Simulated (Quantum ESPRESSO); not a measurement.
# Carriers in GaAs (3C polytype, cell built by hand), part 2 of 6

Aim: where do the bands of GaAs (3C polytype, cell built by hand) have their extrema, how heavy are electrons and holes, and what Seebeck coefficient follows?

Quantum ESPRESSO 7.5; DFT PBEsol, scalar-relativistic, plane waves, GBRV ultrasoft pseudopotentials.

So far, gap on the ground-state mesh (eV): step 2 (a first look on a coarse mesh) 0.446.

## Step 3: Relaxation

Band edges move by tens of meV for each per cent of volume, so cell and ions are relaxed before anything is read from the bands.

Input file relax.in:

```
&CONTROL
  calculation   = 'vc-relax'
  prefix        = 'x'
  outdir        = './tmp'
  pseudo_dir    = './pseudo'
  tprnfor       = .true.
  tstress       = .true.
  forc_conv_thr = 2.0d-05
  etot_conv_thr = 1.0d-07
  nstep         = 40
/
&SYSTEM
  ibrav       = 0
  nat         = 2
  ntyp        = 2
  ecutwfc     = 45.0
  ecutrho     = 270.0
  occupations = 'fixed'
  nbnd        = 14
/
&ELECTRONS
  conv_thr         = 1.0d-11
  mixing_beta      = 0.7
  electron_maxstep = 100
/
&IONS
/
&CELL
  press_conv_thr = 0.1
/
ATOMIC_SPECIES
 Ga     69.7230  Ga.upf
 As     74.9216  As.upf
CELL_PARAMETERS angstrom
     0.000000000    2.827013000    2.827013000
     2.827013000    0.000000000    2.827013000
     2.827013000    2.827013000    0.000000000
ATOMIC_POSITIONS crystal
 Ga     0.000000000   0.000000000   0.000000000
 As     0.750000000   0.750000000   0.750000000
K_POINTS automatic
 10 10 10 0 0 0
```

Launch:

```console
> OMP_NUM_THREADS=1 mpirun -n 4 pw.x -nk 4 -in relax.in > relax.out
```

What it wrote:

```text
[banner, memory and clock lines left out]
Program PWSCF v.7.5

     Message from routine setup:
     using ibrav=0 with symmetry is DISCOURAGED, use correct ibrav instead

     G-vector sticks info

     bravais-lattice index     =            0
     lattice parameter (alat)  =       7.5551  a.u.
     unit-cell volume          =     304.9369 (a.u.)^3
     number of atoms/cell      =            2
     number of atomic types    =            2
     number of electrons       =        24.00
     number of Kohn-Sham states=           14
     kinetic-energy cutoff     =      45.0000  Ry
     charge density cutoff     =     270.0000  Ry
     scf convergence threshold =      1.0E-11
     mixing beta               =       0.7000
     number of iterations used =            8  plain     mixing
     energy convergence thresh.=      1.0E-07
     force convergence thresh. =      2.0E-05
     press convergence thresh. =      1.0E-01
     Exchange-correlation= SLA  PW   PSX  PSC
                           (   1   4  10   8   0   0   0)
     nstep                     =           40

     celldm(1)=   7.555125  celldm(2)=   0.000000  celldm(3)=   0.000000
     celldm(4)=   0.000000  celldm(5)=   0.000000  celldm(6)=   0.000000

     crystal axes: (cart. coord. in units of alat)
               a(1) = (   0.000000   0.707107   0.707107 )
               a(2) = (   0.707107   0.000000   0.707107 )
               a(3) = (   0.707107   0.707107   0.000000 )

     reciprocal axes: (cart. coord. in units 2 pi/alat)
               b(1) = ( -0.707107  0.707107  0.707107 )
               b(2) = (  0.707107 -0.707107  0.707107 )
               b(3) = (  0.707107  0.707107 -0.707107 )

     PseudoPot. # 1 for Ga read from file:
     ./pseudo/Ga.upf
     Pseudo is Ultrasoft + core correction, Zval = 19.0
     Using radial grid of  871 points,  6 beta functions with:
                l(1) =   0
                l(2) =   0
                l(3) =   1
                l(4) =   1
                l(5) =   2
                l(6) =   2
     Q(r) pseudized with  8 coefficients,  rinner =    1.250   1.250   1.250
                                                       1.250   1.250

     PseudoPot. # 2 for As read from file:
     ./pseudo/As.upf
     Pseudo is Ultrasoft + core correction, Zval =  5.0
     Using radial grid of  875 points,  6 beta functions with:
                l(1) =   0
                l(2) =   0
                l(3) =   1
                l(4) =   1
                l(5) =   2
                l(6) =   2
     Q(r) pseudized with  8 coefficients,  rinner =    1.300   1.300   1.300
                                                       1.300   1.300

     atomic species   valence    mass     pseudopotential
     Ga               19.00    69.72300     Ga( 1.00)
     As                5.00    74.92160     As( 1.00)

     24 Sym. Ops. (no inversion) found

   Cartesian axes

     site n.     atom                  positions (alat units)
         1        Ga     tau(   1) = (   0.0000000   0.0000000   0.0000000  )
         2        As     tau(   2) = (   1.0606602   1.0606602   1.0606602  )

     number of k points=    47
                       cart. coord. in units 2pi/alat
        k(    1) = (   0.0000000   0.0000000   0.0000000), wk =   0.0020000
        k(    2) = (   0.0707107   0.0707107  -0.0707107), wk =   0.0160000
        k(    3) = (   0.1414214   0.1414214  -0.1414214), wk =   0.0160000
        k(    4) = (   0.2121320   0.2121320  -0.2121320), wk =   0.0160000
        k(    5) = (   0.2828427   0.2828427  -0.2828427), wk =   0.0160000
        k(    6) = (  -0.3535534  -0.3535534   0.3535534), wk =   0.0080000
        k(    7) = (   0.1414214  -0.0000000   0.0000000), wk =   0.0120000
        k(    8) = (   0.2121320   0.0707107  -0.0707107), wk =   0.0480000
        k(    9) = (   0.2828427   0.1414214  -0.1414214), wk =   0.0480000
        k(   10) = (   0.3535534   0.2121320  -0.2121320), wk =   0.0480000
        k(   11) = (  -0.2828427  -0.4242641   0.4242641), wk =   0.0480000
        k(   12) = (  -0.2121320  -0.3535534   0.3535534), wk =   0.0480000
        k(   13) = (  -0.1414214  -0.2828427   0.2828427), wk =   0.0480000
        k(   14) = (  -0.0707107  -0.2121320   0.2121320), wk =   0.0480000
        k(   15) = (   0.0000000  -0.1414214   0.1414214), wk =   0.0240000
        k(   16) = (   0.2828427  -0.0000000   0.0000000), wk =   0.0120000
[...]
Dense  grid:    22995 G-vectors     FFT dimensions: (  40,  40,  40)

     Smooth grid:    12387 G-vectors     FFT dimensions: (  36,  36,  36)

     Initial potential from superposition of free atoms

     starting charge      22.9998, renormalised to      24.0000
     Starting wfcs are   16 randomized atomic wfcs

     per-process dynamical memory:    39.3 Mb

     Self-consistent Calculation

     iteration #  1     ecut=    45.00 Ry     beta= 0.70
     Davidson diagonalization with overlap
     ethr =  1.00E-02,  avg # of iterations =  3.3

     total energy              =    -450.65859978 Ry
     estimated scf accuracy    <       6.66400008 Ry

     iteration #  2     ecut=    45.00 Ry     beta= 0.70
     Davidson diagonalization with overlap
     ethr =  1.00E-02,  avg # of iterations =  3.0

     total energy              =    -454.29612358 Ry
     estimated scf accuracy    <       6.54215914 Ry

     iteration #  3     ecut=    45.00 Ry     beta= 0.70
     Davidson diagonalization with overlap
     ethr =  1.00E-02,  avg # of iterations =  2.2

     total energy              =    -455.02870934 Ry
     estimated scf accuracy    <       0.41706044 Ry

     iteration #  4     ecut=    45.00 Ry     beta= 0.70
     Davidson diagonalization with overlap
     ethr =  1.74E-03,  avg # of iterations =  2.1

     total energy              =    -455.00060047 Ry
     estimated scf accuracy    <       0.10649898 Ry

     iteration #  5     ecut=    45.00 Ry     beta= 0.70
     Davidson diagonalization with overlap
     ethr =  4.44E-04,  avg # of iterations =  2.0

     total energy              =    -455.02032123 Ry
     estimated scf accuracy    <       0.00182416 Ry

     iteration #  6     ecut=    45.00 Ry     beta= 0.70
     Davidson diagonalization with overlap
     ethr =  7.60E-06,  avg # of iterations =  5.4

     total energy              =    -455.02130811 Ry
     estimated scf accuracy    <       0.00012793 Ry

     iteration #  7     ecut=    45.00 Ry     beta= 0.70
     Davidson diagonalization with overlap
     ethr =  5.33E-07,  avg # of iterations =  3.8

     total energy              =    -455.02132950 Ry
     estimated scf accuracy    <       0.00008132 Ry

[...]
atomic species   valence    mass     pseudopotential
     Ga               19.00    69.72300     Ga( 1.00)
     As                5.00    74.92160     As( 1.00)

     24 Sym. Ops. (no inversion) found

   Cartesian axes

     site n.     atom                  positions (alat units)
         1        Ga     tau(   1) = (   0.0000000  -0.0000000  -0.0000000  )
         2        As     tau(   2) = (   1.0610307   1.0610307   1.0610307  )

     number of k points=    47
                       cart. coord. in units 2pi/alat
[...]
k(   40) = (   0.0000000  -0.2827439   0.4241159), wk =   0.0480000
        k(   41) = (  -0.1413720  -0.5654879   0.7068598), wk =   0.0480000
        k(   42) = (  -0.0706860  -0.4948019   0.6361738), wk =   0.0960000
        k(   43) = (  -0.0000000  -0.4241159   0.5654879), wk =   0.0480000
        k(   44) = (  -0.7068598   0.1413720   0.0000000), wk =   0.0240000
        k(   45) = (  -0.1413720  -0.4241159   0.7068598), wk =   0.0480000
        k(   46) = (  -0.0706860  -0.3534299   0.6361738), wk =   0.0480000
        k(   47) = (  -0.7068598   0.2827439   0.0000000), wk =   0.0240000

     Dense  grid:    22995 G-vectors     FFT dimensions: (  40,  40,  40)

     Smooth grid:    12387 G-vectors     FFT dimensions: (  36,  36,  36)

     Initial potential from superposition of free atoms

     starting charge      22.9998, renormalised to      24.0000
     Starting wfcs are   16 randomized atomic wfcs

     per-process dynamical memory:    46.0 Mb

     Self-consistent Calculation

[...]
c_bands:  1 eigenvalues not converged
     c_bands:  1 eigenvalues not converged
[...]
total energy              =    -455.02135316 Ry
[...]
iteration # 12     ecut=    45.00 Ry     beta= 0.70
     Davidson diagonalization with overlap
     ethr =  9.03E-10,  avg # of iterations =  2.0

     total energy              =    -455.02135322 Ry
     estimated scf accuracy    <       0.00000013 Ry

     iteration # 13     ecut=    45.00 Ry     beta= 0.70
     Davidson diagonalization with overlap
     ethr =  5.46E-10,  avg # of iterations =  2.0

     total energy              =    -455.02135324 Ry
     estimated scf accuracy    <          5.8E-10 Ry

     iteration # 14     ecut=    45.00 Ry     beta= 0.70
     Davidson diagonalization with overlap
     ethr =  2.43E-12,  avg # of iterations =  5.2

     total energy              =    -455.02135324 Ry
     estimated scf accuracy    <          2.2E-09 Ry

     iteration # 15     ecut=    45.00 Ry     beta= 0.70
     Davidson diagonalization with overlap
     ethr =  2.43E-12,  avg # of iterations =  2.0

     total energy              =    -455.02135324 Ry
     estimated scf accuracy    <          7.8E-10 Ry

     iteration # 16     ecut=    45.00 Ry     beta= 0.70
     Davidson diagonalization with overlap
     ethr =  2.43E-12,  avg # of iterations =  2.1

     total energy              =    -455.02135324 Ry
     estimated scf accuracy    <          1.9E-11 Ry

     iteration # 17     ecut=    45.00 Ry     beta= 0.70
     Davidson diagonalization with overlap
     ethr =  1.00E-13,  avg # of iterations =  2.7

     total energy              =    -455.02135324 Ry
     estimated scf accuracy    <          7.6E-12 Ry

     iteration # 18     ecut=    45.00 Ry     beta= 0.70
     Davidson diagonalization with overlap
     ethr =  1.00E-13,  avg # of iterations =  2.0

     total energy              =    -455.02135324 Ry
     estimated scf accuracy    <          7.1E-13 Ry

     iteration # 19     ecut=    45.00 Ry     beta= 0.70
     Davidson diagonalization with overlap
     ethr =  1.00E-13,  avg # of iterations =  1.0

     End of self-consistent calculation

          k = 0.0000 0.0000 0.0000 (  1471 PWs)   bands (ev):

[...]
k = 0.1414-0.0000 0.0000 (  1523 PWs)   bands (ev):

[...]
k = 0.3534 0.2121-0.2121 (  1559 PWs)   bands (ev):

[...]
k = 0.0000-0.1414 0.1414 (  1538 PWs)   bands (ev):

[...]
k = 0.2827-0.0000 0.0000 (  1535 PWs)   bands (ev):

[...]
k = 0.3534 0.0707-0.0707 (  1551 PWs)   bands (ev):

[...]
k = 0.4241 0.1414-0.1414 (  1567 PWs)   bands (ev):

[...]
k = 0.0000-0.2827 0.2827 (  1554 PWs)   bands (ev):

[...]
k = 0.4241 0.0000-0.0000 (  1572 PWs)   bands (ev):

[...]
k = 0.4948 0.0707-0.0707 (  1565 PWs)   bands (ev):

[...]
k = 0.5655-0.0000 0.0000 (  1584 PWs)   bands (ev):

[...]
k = 0.0000-0.5655 0.5655 (  1558 PWs)   bands (ev):

[...]
k = 0.2827 0.1414-0.0000 (  1549 PWs)   bands (ev):

[...]
k = 0.3534 0.2121-0.0707 (  1555 PWs)   bands (ev):

[...]
k = 0.4241 0.1414-0.0000 (  1561 PWs)   bands (ev):

[...]
k =-0.2121-0.4948 0.6362 (  1562 PWs)   bands (ev):

[...]
k =-0.1414-0.4241 0.5655 (  1552 PWs)   bands (ev):

[...]
k =-0.0707-0.3534 0.4948 (  1554 PWs)   bands (ev):

[...]
k = 0.0000-0.2827 0.4241 (  1556 PWs)   bands (ev):

   -86.9836 -86.9835 -86.9833  -7.6782  -7.5716  -7.5657  -7.5217  -7.5114
[...]
k =-0.1414-0.5655 0.7069 (  1558 PWs)   bands (ev):

   -86.9837 -86.9835 -86.9834  -7.6982  -7.5564  -7.5525  -7.5343  -7.5049
[...]
k =-0.0707-0.4948 0.6362 (  1566 PWs)   bands (ev):

   -86.9838 -86.9837 -86.9834  -7.6992  -7.5594  -7.5512  -7.5309  -7.5072
[...]
k =-0.0000-0.4241 0.5655 (  1564 PWs)   bands (ev):

   -86.9838 -86.9836 -86.9834  -7.6946  -7.5645  -7.5538  -7.5257  -7.5108
    -3.1681   0.5688   3.2085   4.6710   9.8459  12.5160

          k =-0.7069 0.1414 0.0000 (  1564 PWs)   bands (ev):

   -86.9838 -86.9836 -86.9834  -7.7058  -7.5518  -7.5484  -7.5361  -7.5042
    -3.0711   0.3558   4.1103   4.1755   9.2334   9.4624

          k =-0.1414-0.4241 0.7069 (  1562 PWs)   bands (ev):

   -86.9837 -86.9836 -86.9834  -7.6929  -7.5655  -7.5543  -7.5265  -7.5098
    -3.3130   0.7446   3.5196   4.4595  10.9657  11.2780

          k =-0.0707-0.3534 0.6362 (  1566 PWs)   bands (ev):

   -86.9838 -86.9837 -86.9834  -7.6948  -7.5656  -7.5524  -7.5254  -7.5111
    -3.1330   0.5567   3.3756   4.2346  11.1214  11.7183

          k =-0.7069 0.2827 0.0000 (  1572 PWs)   bands (ev):

   -86.9839 -86.9837 -86.9835  -7.6983  -7.5624  -7.5502  -7.5282  -7.5095
    -3.0377   0.4642   3.6470   3.8178  10.9709  11.1320

     highest occupied, lowest unoccupied level (ev):     7.1399    7.5817

!    total energy              =    -455.02135324 Ry
     estimated scf accuracy    <          1.1E-14 Ry

     The total energy is the sum of the following terms:
     one-electron contribution =    -407.23050467 Ry
     hartree contribution      =     211.35111439 Ry
     xc contribution           =     -79.30740063 Ry
     ewald contribution        =    -179.83456233 Ry

     convergence has been achieved in  19 iterations

     Forces acting on atoms (cartesian axes, Ry/au):

     atom    1 type  1   force =    -0.00000000   -0.00000000    0.00000000
     atom    2 type  2   force =    -0.00000000    0.00000000    0.00000000

     Total force =     0.000000     Total SCF correction =     0.000000

     Computing stress (Cartesian axis) and pressure

          total   stress  (Ry/bohr**3)                   (kbar)     P=        0.02
   0.00000011  -0.00000000  -0.00000000            0.02       -0.00       -0.00
  -0.00000000   0.00000011   0.00000000           -0.00        0.02        0.00
  -0.00000000   0.00000000   0.00000011           -0.00        0.00        0.02

     XML data file, charge density, pseudopotentials, collected wavefunctions
```

It took 30 s on 4 MPI ranks of Arm Neoverse V2, shared host; peak memory 0.08 GiB.

Little changed from the start: no atom moved by 0.005 Å and no cell edge by 0.1 %.

This step gave:

```yaml
free_energy: -6190.8809 eV
energy_per_atom: -3095.4404 eV
volume_per_atom: 22.62 Å³
pressure: 0.002 GPa
gap_on_the_ground_state_mesh: 0.4418 eV
```

(Part 2 of 6 ends here.)

[Launcher and loader lines and one remark on files are left out of these logs.]

[Logs are printed without paths, hosts, clocks, repeated set-up lines and the standing remarks that a program may print on its own settings, such as how far it seeks lower states.]

[Hosts, paths, dates, database ids (printed as entryN), source tags and the programs' standing remarks are cut or masked in the printed files.]
